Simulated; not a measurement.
# Na on W(100): change of the work function, part 2 of 4

How does Na on the hollow site change the work function of W(100) as the layer fills?

Plane-wave DFT, PBE, built-in PAW.

So far, work function, upper face (eV): step 2 (the clean slab) 4.14.

**3. The covered slab, k-mesh 4×4×1, coverage 0.111 ML**

System of this step: NaW45 (Na/W(100)). The cell holds 46 atoms: 45 W and 1 Na. Its edges and angles: a = 9.480 Å, b = 9.480 Å, c = 26.768 Å, α = 90.0°, β = 90.0°, γ = 90.0°. Vacuum lies along c.

The clean slab as it ended is repeated in the plane and the adsorbate is set on one face; the cell's size fixes the coverage, and the k-mesh shrinks with it to keep the sampling density about even. Adsorbate and upper layers relax, since the dipole depends on the height.

Contents of input.yaml:

```yaml
crystal:
  lattice:
    - [9.48, 0.0, 0.0]
    - [0.0, 9.48, 0.0]
    - [0.0, 0.0, 26.7681334225]
  atoms:
    - { symbol: W, position: [0.0, 0.0, 0.3362206792] }
    - { symbol: W, position: [0.1666666667, 0.1666666667, 0.3952460873] }
    - { symbol: W, position: [0.0, 0.0, 0.4542404349] }
    - { symbol: W, position: [0.1666666667, 0.1666666667, 0.5156798089] }
    - { symbol: W, position: [0.0, 0.0, 0.569117244] }
    - { symbol: W, position: [0.0, 0.3333333333, 0.3362206792] }
    - { symbol: W, position: [0.1666666667, 0.5, 0.3952460873] }
    - { symbol: W, position: [0.0, 0.3333333333, 0.4542404349] }
    - { symbol: W, position: [0.1666666667, 0.5, 0.5156798089] }
    - { symbol: W, position: [0.0, 0.3333333333, 0.569117244] }
    - { symbol: W, position: [0.0, 0.6666666667, 0.3362206792] }
    - { symbol: W, position: [0.1666666667, 0.8333333333, 0.3952460873] }
    - { symbol: W, position: [0.0, 0.6666666667, 0.4542404349] }
    - { symbol: W, position: [0.1666666667, 0.8333333333, 0.5156798089] }
    - { symbol: W, position: [0.0, 0.6666666667, 0.569117244] }
    - { symbol: W, position: [0.3333333333, 0.0, 0.3362206792] }
    - { symbol: W, position: [0.5, 0.1666666667, 0.3952460873] }
    - { symbol: W, position: [0.3333333333, 0.0, 0.4542404349] }
    - { symbol: W, position: [0.5, 0.1666666667, 0.5156798089] }
    - { symbol: W, position: [0.3333333333, 0.0, 0.569117244] }
    - { symbol: W, position: [0.3333333333, 0.3333333333, 0.3362206792] }
    - { symbol: W, position: [0.5, 0.5, 0.3952460873] }
    - { symbol: W, position: [0.3333333333, 0.3333333333, 0.4542404349] }
    - { symbol: W, position: [0.5, 0.5, 0.5156798089] }
    - { symbol: W, position: [0.3333333333, 0.3333333333, 0.569117244] }
    - { symbol: W, position: [0.3333333333, 0.6666666667, 0.3362206792] }
    - { symbol: W, position: [0.5, 0.8333333333, 0.3952460873] }
    - { symbol: W, position: [0.3333333333, 0.6666666667, 0.4542404349] }
    - { symbol: W, position: [0.5, 0.8333333333, 0.5156798089] }
    - { symbol: W, position: [0.3333333333, 0.6666666667, 0.569117244] }
    - { symbol: W, position: [0.6666666667, 0.0, 0.3362206792] }
    - { symbol: W, position: [0.8333333333, 0.1666666667, 0.3952460873] }
    - { symbol: W, position: [0.6666666667, 0.0, 0.4542404349] }
    - { symbol: W, position: [0.8333333333, 0.1666666667, 0.5156798089] }
    - { symbol: W, position: [0.6666666667, 0.0, 0.569117244] }
    - { symbol: W, position: [0.6666666667, 0.3333333333, 0.3362206792] }
    - { symbol: W, position: [0.8333333333, 0.5, 0.3952460873] }
    - { symbol: W, position: [0.6666666667, 0.3333333333, 0.4542404349] }
    - { symbol: W, position: [0.8333333333, 0.5, 0.5156798089] }
    - { symbol: W, position: [0.6666666667, 0.3333333333, 0.569117244] }
    - { symbol: W, position: [0.6666666667, 0.6666666667, 0.3362206792] }
    - { symbol: W, position: [0.8333333333, 0.8333333333, 0.3952460873] }
    - { symbol: W, position: [0.6666666667, 0.6666666667, 0.4542404349] }
    - { symbol: W, position: [0.8333333333, 0.8333333333, 0.5156798089] }
    - { symbol: W, position: [0.6666666667, 0.6666666667, 0.569117244] }
    - { symbol: Na, position: [0.1666666667, 0.1666666667, 0.6637793208] }
kpoints:
  mp_grid: { grid: [4, 4, 1] }
hamiltonian:
  xc: pbe
scf:
  occupations: { method: fermi_dirac, width: 0.1 }
  convergence: { dr2_threshold: 1.0e-08 }
efield:
  axis: 3
  dipole_correction: true
  ramp_position: 0.97
  ramp_width: 0.06
relax:
  f_tol: 0.02
  max_steps: 60
  constraints:
    - { sites: [0, 1, 5, 6, 10, 11, 15, 16, 20, 21, 25, 26, 30, 31, 35, 36, 40, 41] }
output:
  write_potential: true
  write_density: true
  volumetric_format: npy
```

Run with:

```console
dft run input.yaml --threads 4 --pin off --max-ram 16384MiB --backend cpu --events-out ev --progress --plain --runs-dir out
```

Numbers of over 12 decimals in the logs are rounded to 6 here.

What it wrote:

```text
[...]
Crystal: 46 atoms, lattice volume = 2405.663 Å³
Basis set: ecut = 420 eV, 47033 PW (Γ), exchange–correlation on 128×128×360 points (8 copies of the dense FFT grid, shifted against one another)
Bands: 384, of which v1, the nominal top of the filled ones, is band 320 counted from 1 (319 counted from 0)
Symmetry: 8 space group operations
[...]
k-points: 6 of 16
[...]
SCF iter   1: F=—  HF=-468758.791397 eV  |F-HF|=—  |Δ(HF+E_count)|=         —  Δρ=6.18e-3  dr2=4.21e0  ethr=1.77e-3  p=0.581 e·Å  D=4.37e-2 V/Å  ΔV_dip=-1.17 eV  dr2_dipole=2.38e-1  V_vac-E_F(+/−)=3.21/4.38 eV  ⟨swp⟩=11.7  Hψ=11830  notcnv=0
[...]
SCF iter  11: F=-468758.481405 eV  HF=-468758.481405 eV  |F-HF|=5.01e-9  |Δ(HF+E_count)|=   1.29e-8  Δρ=1.89e-7  dr2=2.51e-9  ethr=1.56e-12  p=0.507 e·Å  D=3.81e-2 V/Å  ΔV_dip=-1.02 eV  dr2_dipole=2.15e-10  V_vac-E_F(+/−)=3.23/4.25 eV  ⟨swp⟩=11.0  Hψ=16263  notcnv=0
SCF 1 converged in 11 iterations: F = -468758.481405 eV  dr2 = 2.51e-9
[...]
relax step   1: F+E_penalty+E_count = -468758.48140509 eV  Δ(F+E_penalty+E_count) = +0.000e0 eV  max|allowed force component| = 1.356e-1 eV/Å  Δτ_max = 0.0000 Å  (11 SCF iters, accepted)
[...]
iter 1 solved again at ethr=4.09e-5 eV; its pass at ethr=3.10e-3 eV (dr2=2.61e-1 eV) is discarded
[...]
SCF iter   9: F=-468758.481824 eV  HF=-468758.481824 eV  |F-HF|=7.80e-9  |Δ(HF+E_count)|=   1.41e-7  Δρ=3.44e-7  dr2=6.80e-9  ethr=1.56e-12  p=0.500 e·Å  D=3.76e-2 V/Å  ΔV_dip=-1.01 eV  dr2_dipole=1.37e-12  V_vac-E_F(+/−)=3.24/4.25 eV  ⟨swp⟩=11.2  Hψ=16817  notcnv=0
SCF 2 converged in 9 iterations: F = -468758.481824 eV  dr2 = 6.80e-9
relax step   2: F+E_penalty+E_count = -468758.48182439 eV  Δ(F+E_penalty+E_count) = -4.193e-4 eV  max|allowed force component| = 1.805e-1 eV/Å  Δτ_max = 0.0142 Å  (9 SCF iters, accepted)
SCF iter   1: F=—  HF=-468758.492006 eV  |F-HF|=—  |Δ(HF+E_count)|=         —  Δρ=8.25e-4  dr2=1.81e-1  ethr=2.95e-4  p=0.500 e·Å  D=3.76e-2 V/Å  ΔV_dip=-1.01 eV  dr2_dipole=5.16e-2  V_vac-E_F(+/−)=3.24/4.25 eV  ⟨swp⟩=13.2  Hψ=7352  notcnv=0
[...]
SCF iter   9: F=-468758.489928 eV  HF=-468758.489928 eV  |F-HF|=3.14e-9  |Δ(HF+E_count)|=   7.31e-8  Δρ=2.61e-7  dr2=4.07e-9  ethr=1.56e-12  p=0.491 e·Å  D=3.69e-2 V/Å  ΔV_dip=-0.99 eV  dr2_dipole=1.55e-11  V_vac-E_F(+/−)=3.26/4.25 eV  ⟨swp⟩=11.0  Hψ=16173  notcnv=0
SCF 3 converged in 9 iterations: F = -468758.489928 eV  dr2 = 4.07e-9
relax step   3: F+E_penalty+E_count = -468758.48992753 eV  Δ(F+E_penalty+E_count) = -8.103e-3 eV  max|allowed force component| = 6.485e-2 eV/Å  Δτ_max = 0.0267 Å  (9 SCF iters, accepted)
[... from here on, the SCF cycles and remarks between the steps are left out ...]
relax step   4: F+E_penalty+E_count = -468758.49158626 eV  Δ(F+E_penalty+E_count) = -1.659e-3 eV  max|allowed force component| = 4.533e-2 eV/Å  Δτ_max = 0.0103 Å  (7 SCF iters, accepted)
relax step   5: F+E_penalty+E_count = -468758.50250049 eV  Δ(F+E_penalty+E_count) = -1.091e-2 eV  max|allowed force component| = 1.673e-1 eV/Å  Δτ_max = 0.0469 Å  (9 SCF iters, accepted)
relax step   6: F+E_penalty+E_count = -468758.47288737 eV  Δ(F+E_penalty+E_count) = +2.961e-2 eV  max|allowed force component| = 7.964e-1 eV/Å  Δτ_max = 0.1097 Å  (11 SCF iters, rejected (line search))
relax step   7: F+E_penalty+E_count = -468758.52349986 eV  Δ(F+E_penalty+E_count) = -2.100e-2 eV  max|allowed force component| = 2.596e-1 eV/Å  Δτ_max = 0.0367 Å  (10 SCF iters, accepted)
relax step   8: F+E_penalty+E_count = -468758.54298846 eV  Δ(F+E_penalty+E_count) = -1.949e-2 eV  max|allowed force component| = 3.614e-1 eV/Å  Δτ_max = 0.0327 Å  (9 SCF iters, accepted)
relax step   9: F+E_penalty+E_count = -468758.48761716 eV  Δ(F+E_penalty+E_count) = +5.537e-2 eV  max|allowed force component| = 7.430e-1 eV/Å  Δτ_max = 0.1396 Å  (10 SCF iters, rejected (line search))
relax step  10: F+E_penalty+E_count = -468758.59341405 eV  Δ(F+E_penalty+E_count) = -5.043e-2 eV  max|allowed force component| = 2.306e-1 eV/Å  Δτ_max = 0.0698 Å  (11 SCF iters, accepted)
relax step  11: F+E_penalty+E_count = -468758.62395359 eV  Δ(F+E_penalty+E_count) = -3.054e-2 eV  max|allowed force component| = 1.092e-1 eV/Å  Δτ_max = 0.0750 Å  (9 SCF iters, accepted)
relax step  12: F+E_penalty+E_count = -468758.62376449 eV  Δ(F+E_penalty+E_count) = +1.891e-4 eV  max|allowed force component| = 2.007e-1 eV/Å  Δτ_max = 0.0679 Å  (10 SCF iters, rejected (line search))
relax step  13: F+E_penalty+E_count = -468758.63383107 eV  Δ(F+E_penalty+E_count) = -9.877e-3 eV  max|allowed force component| = 6.618e-2 eV/Å  Δτ_max = 0.0340 Å  (10 SCF iters, accepted)
relax step  14: F+E_penalty+E_count = -468758.63094895 eV  Δ(F+E_penalty+E_count) = +2.882e-3 eV  max|allowed force component| = 1.656e-1 eV/Å  Δτ_max = 0.0552 Å  (10 SCF iters, rejected (line search))
relax step  15: F+E_penalty+E_count = -468758.63971602 eV  Δ(F+E_penalty+E_count) = -5.885e-3 eV  max|allowed force component| = 3.087e-2 eV/Å  Δτ_max = 0.0276 Å  (9 SCF iters, accepted)
SCF iter   1: F=—  HF=-468758.641664 eV  |F-HF|=—  |Δ(HF+E_count)|=         —  Δρ=7.08e-4  dr2=2.47e-2  ethr=3.30e-5  p=0.527 e·Å  D=3.96e-2 V/Å  ΔV_dip=-1.06 eV  dr2_dipole=3.23e-4  V_vac-E_F(+/−)=3.18/4.24 eV  ⟨swp⟩=13.3  Hψ=7970  notcnv=0
[...]
SCF iter   8: F=-468758.640885 eV  HF=-468758.640885 eV  |F-HF|=1.22e-8  |Δ(HF+E_count)|=   8.03e-8  Δρ=3.10e-7  dr2=4.73e-9  ethr=1.56e-12  p=0.522 e·Å  D=3.92e-2 V/Å  ΔV_dip=-1.05 eV  dr2_dipole=3.67e-10  V_vac-E_F(+/−)=3.19/4.24 eV  ⟨swp⟩=12.0  Hψ=17132  notcnv=0
SCF 16 converged in 8 iterations: F = -468758.640885 eV  dr2 = 4.73e-9
relax step  16: F+E_penalty+E_count = -468758.64088520 eV  Δ(F+E_penalty+E_count) = -1.169e-3 eV  max|allowed force component| = 3.701e-3 eV/Å  Δτ_max = 0.0164 Å  (8 SCF iters, accepted)
NSCF: frozen V_eff on 6 k-points
[...]
SCF converged after 8 iterations
Free energy (F): -468758.640885 eV
[...]
Internal energy: -468757.056481 eV  (E = F + TS)
E sigma→0 (E₀):  -468757.848683 eV
Entropy (-TS):   -1.584405 eV (-34.444 meV/atom)
Fermi energy:    4.204357 eV
Dipole field:    D = 0.039254 V/Å  (p = 0.521866 e·Å, saw-weighted, corrected)
Work function:   Φ+ = 3.1891 eV   Φ− = 4.2398 eV
[...]
--- Forces (eV/Å), atoms counted from 1 ---
  atom   1  W     -0.05670381    -0.05670381     1.26455382
  atom   2  W      0.00000000     0.00000000    -1.27104008
  atom   3  W     -0.00228412    -0.00228412    -0.00165351
  atom   4  W      0.00000000     0.00000000    -0.00103245
  atom   5  W     -0.00146169    -0.00146169     0.00370064
  atom   6  W     -0.05670381     0.05670381     1.26455382
  atom   7  W      0.00000000     0.01975724    -1.18236281
  atom   8  W     -0.00228412     0.00228412    -0.00165351
  atom   9  W      0.00000000     0.00112833     0.00009161
  atom  10  W     -0.00146169     0.00146169     0.00370064
  atom  11  W      0.05032477     0.00000000     1.23530419
  atom  12  W      0.00000000    -0.01975724    -1.18236281
  atom  13  W      0.00221889     0.00000000     0.00012903
  atom  14  W      0.00000000    -0.00112833     0.00009161
  atom  15  W      0.00097972     0.00000000    -0.00156729
  atom  16  W      0.05670381    -0.05670381     1.26455382
  atom  17  W      0.01975724     0.00000000    -1.18236281
  atom  18  W      0.00228412    -0.00228412    -0.00165351
  atom  19  W      0.00112833     0.00000000     0.00009161
  atom  20  W      0.00146169    -0.00146169     0.00370064
  atom  21  W      0.05670381     0.05670381     1.26455382
  atom  22  W     -0.05669016    -0.05669016    -1.30089372
  atom  23  W      0.00228412     0.00228412    -0.00165351
  atom  24  W      0.00166978     0.00166978    -0.00194801
  atom  25  W      0.00146169     0.00146169     0.00370064
  atom  26  W     -0.05032477     0.00000000     1.23530419
  atom  27  W     -0.05669016     0.05669016    -1.30089372
  atom  28  W     -0.00221889     0.00000000     0.00012903
  atom  29  W      0.00166978    -0.00166978    -0.00194801
  atom  30  W     -0.00097972     0.00000000    -0.00156729
  atom  31  W      0.00000000     0.05032477     1.23530419
  atom  32  W     -0.01975724     0.00000000    -1.18236281
  atom  33  W      0.00000000     0.00221889     0.00012903
  atom  34  W     -0.00112833     0.00000000     0.00009161
  atom  35  W      0.00000000     0.00097972    -0.00156729
  atom  36  W      0.00000000    -0.05032477     1.23530419
  atom  37  W      0.05669016    -0.05669016    -1.30089372
  atom  38  W      0.00000000    -0.00221889     0.00012903
  atom  39  W     -0.00166978     0.00166978    -0.00194801
  atom  40  W      0.00000000    -0.00097972    -0.00156729
  atom  41  W      0.00000000     0.00000000     1.21200882
  atom  42  W      0.05669016     0.05669016    -1.30089372
  atom  43  W      0.00000000     0.00000000    -0.00271445
  atom  44  W     -0.00166978    -0.00166978    -0.00194801
  atom  45  W      0.00000000     0.00000000     0.00084211
  atom  46  Na     0.00000000     0.00000000     0.00046256
  max |Σ_I F_I| component: 5.78e-5 eV/Å
--- Band table (eV; the first three rows and the last of 6) ---
  k-point 0: bands = [... 316 lower, 4.2206, 4.2206, 4.2264, 4.2282, 4.2780, 4.2780, 4.3532, 4.3532, ... 60 higher]
  k-point 1: bands = [... 316 lower, 4.0681, 4.1194, 4.1618, 4.2299, 4.2445, 4.2896, 4.2914, 4.4110, ... 60 higher]
  k-point 2: bands = [... 316 lower, 4.0273, 4.1525, 4.1704, 4.2177, 4.2783, 4.2821, 4.3566, 4.3899, ... 60 higher]
  k-point 5: bands = [... 316 lower, 4.0989, 4.1341, 4.1657, 4.2598, 4.2598, 4.2862, 4.2862, 4.3187, ... 60 higher]
--- Relaxed structure (16 steps of the walk, 12 accepted, 0 SCFs on fresh bases) ---
  F+E_penalty+E_count = -468758.64088520 eV   max|allowed force component| = 3.701e-3 eV/Å
  atoms:
    - { symbol: W, position: [1.666665959832375e-11, 1.666665959832375e-11, 0.3362206792] }
    - { symbol: W, position: [0.166667, 0.166667, 0.3952460873] }
    - { symbol: W, position: [0.000107047, 0.000107047, 0.454394] }
    - { symbol: W, position: [0.166667, 0.166667, 0.513856] }
    - { symbol: W, position: [0.00822725, 0.00822725, 0.570015] }
    - { symbol: W, position: [1.666665959832375e-11, 0.333333, 0.3362206792] }
    - { symbol: W, position: [0.166667, 0.500000, 0.3952460873] }
    - { symbol: W, position: [0.000107047, 0.333226, 0.454394] }
    - { symbol: W, position: [0.166667, 0.502249, 0.516853] }
    - { symbol: W, position: [0.00822725, 0.325106, 0.570015] }
    - { symbol: W, position: [1.666665959832375e-11, 0.666667, 0.3362206792] }
    - { symbol: W, position: [0.166667, 0.833333, 0.3952460873] }
    - { symbol: W, position: [0.00150677, 0.666667, 0.454187] }
    - { symbol: W, position: [0.166667, 0.831084, 0.516853] }
    - { symbol: W, position: [-0.025333, 0.666667, 0.570175] }
    - { symbol: W, position: [0.333333, 1.666665959832375e-11, 0.3362206792] }
    - { symbol: W, position: [0.500000, 0.166667, 0.3952460873] }
    - { symbol: W, position: [0.333226, 0.000107047, 0.454394] }
    - { symbol: W, position: [0.502249, 0.166667, 0.516853] }
    - { symbol: W, position: [0.325106, 0.00822725, 0.570015] }
    - { symbol: W, position: [0.333333, 0.333333, 0.3362206792] }
    - { symbol: W, position: [0.500000, 0.500000, 0.3952460873] }
    - { symbol: W, position: [0.333226, 0.333226, 0.454394] }
    - { symbol: W, position: [0.499288, 0.499288, 0.514071] }
    - { symbol: W, position: [0.325106, 0.325106, 0.570015] }
    - { symbol: W, position: [0.333333, 0.666667, 0.3362206792] }
    - { symbol: W, position: [0.500000, 0.833333, 0.3952460873] }
    - { symbol: W, position: [0.331827, 0.666667, 0.454187] }
    - { symbol: W, position: [0.499288, 0.834045, 0.514071] }
    - { symbol: W, position: [0.358667, 0.666667, 0.570175] }
    - { symbol: W, position: [0.666667, 1.666665959832375e-11, 0.3362206792] }
    - { symbol: W, position: [0.833333, 0.166667, 0.3952460873] }
    - { symbol: W, position: [0.666667, 0.00150677, 0.454187] }
    - { symbol: W, position: [0.831084, 0.166667, 0.516853] }
    - { symbol: W, position: [0.666667, -0.025333, 0.570175] }
    - { symbol: W, position: [0.666667, 0.333333, 0.3362206792] }
    - { symbol: W, position: [0.833333, 0.500000, 0.3952460873] }
    - { symbol: W, position: [0.666667, 0.331827, 0.454187] }
    - { symbol: W, position: [0.834045, 0.499288, 0.514071] }
    - { symbol: W, position: [0.666667, 0.358667, 0.570175] }
    - { symbol: W, position: [0.666667, 0.666667, 0.3362206792] }
    - { symbol: W, position: [0.833333, 0.833333, 0.3952460873] }
    - { symbol: W, position: [0.666667, 0.666667, 0.454519] }
    - { symbol: W, position: [0.834045, 0.834045, 0.514071] }
    - { symbol: W, position: [0.666667, 0.666667, 0.573355] }
    - { symbol: Na, position: [0.166667, 0.166667, 0.667162] }
```

Run time: 57 min. Hardware: 4 threads of Arm Neoverse V2, shared host; peak memory 11 GiB; 3.7 h of CPU time.

Step by step:

```
step  energy less that of the first step (eV)  largest force component (eV/Å)
   1                                   0.0000                          0.1356
   2                                  -0.0004                          0.1805
   3                                  -0.0085                          0.0649
   4                                  -0.0102                          0.0453
   5                                  -0.0211                          0.1673
   6                                   0.0085                          0.7964
   7                                  -0.0421                          0.2596
   8                                  -0.0616                          0.3614
   9                                  -0.0062                          0.7430
  10                                  -0.1120                          0.2306
  11                                  -0.1425                          0.1092
  12                                  -0.1424                          0.2007
  13                                  -0.1524                          0.0662
  14                                  -0.1495                          0.1656
  15                                  -0.1583                          0.0309
  16                                  -0.1595                          0.0037
```

Relaxation steps 6, 9, 12, 14 were tried and not accepted.

The run keeps the 8 symmetry operations that it works with, so distortions that break them were not tested.

The atoms that moved most (Å):

```
atom      dx      dy     dz  length
 W35   0.000  -0.240  0.028   0.242
 W15  -0.240   0.000  0.028   0.242
 W40   0.000   0.240  0.028   0.242
 W30   0.240   0.000  0.028   0.242
 W45   0.000   0.000  0.113   0.113
  W5   0.078   0.078  0.024   0.113
 W20  -0.078   0.078  0.024   0.113
 W10   0.078  -0.078  0.024   0.113
```

Numbers from this step:

```
energy at zero smearing        : -468757.8487 eV
work function, upper face      : 3.189 eV
work function, lower face      : 4.240 eV
dipole along the normal        : 0.5219 e·Å
step between the vacuum levels : -1.051 eV
```

Running mean over 1.58 Å of the planar mean; the ramp of the sawtooth is left out. Electron's electrostatic potential energy less the Fermi level against z:

```
z (Å)  electron's electrostatic potential energy less the Fermi level (eV)
    4                                                                 4.24
    5                                                                 4.23
    6                                                                 4.15
    7                                                                 3.40
    8                                                                -2.58
    9                                                                -11.3
   10                                                                -12.3
   11                                                                -12.6
   12                                                                -12.6
   13                                                                -12.2
   14                                                                -13.1
   15                                                                -12.8
   16                                                                -5.59
   17                                                                 2.21
   18                                                                 2.76
   19                                                                 3.07
   20                                                                 3.18
   21                                                                 3.19
   22                                                                 3.19
   23                                                                 3.19
```

The relaxation took 16 steps and lowered the energy by 0.16 eV; the largest force on the free atoms ends at 0.0037 eV/Å.

The covered face has 3.19 eV, -0.95 eV against the clean one; the bare back face has moved by -0.01 eV, a measure of how thin the slab is.

(Continued in part 3 of 4.)

[Logs are printed without paths, hosts, clocks, repeated set-up lines and the standing remarks that a program may print on its own settings, such as how far it seeks lower states.]

[Hosts, paths, dates, database ids (printed as entryN), source tags and the programs' standing remarks are cut or masked in the printed files.]

[Maps of the electrostatic potential energy from the program leave out the sawtooth potential of an applied field or a dipole correction, so their vacuum need not be flat; planar profiles and work functions include it.]
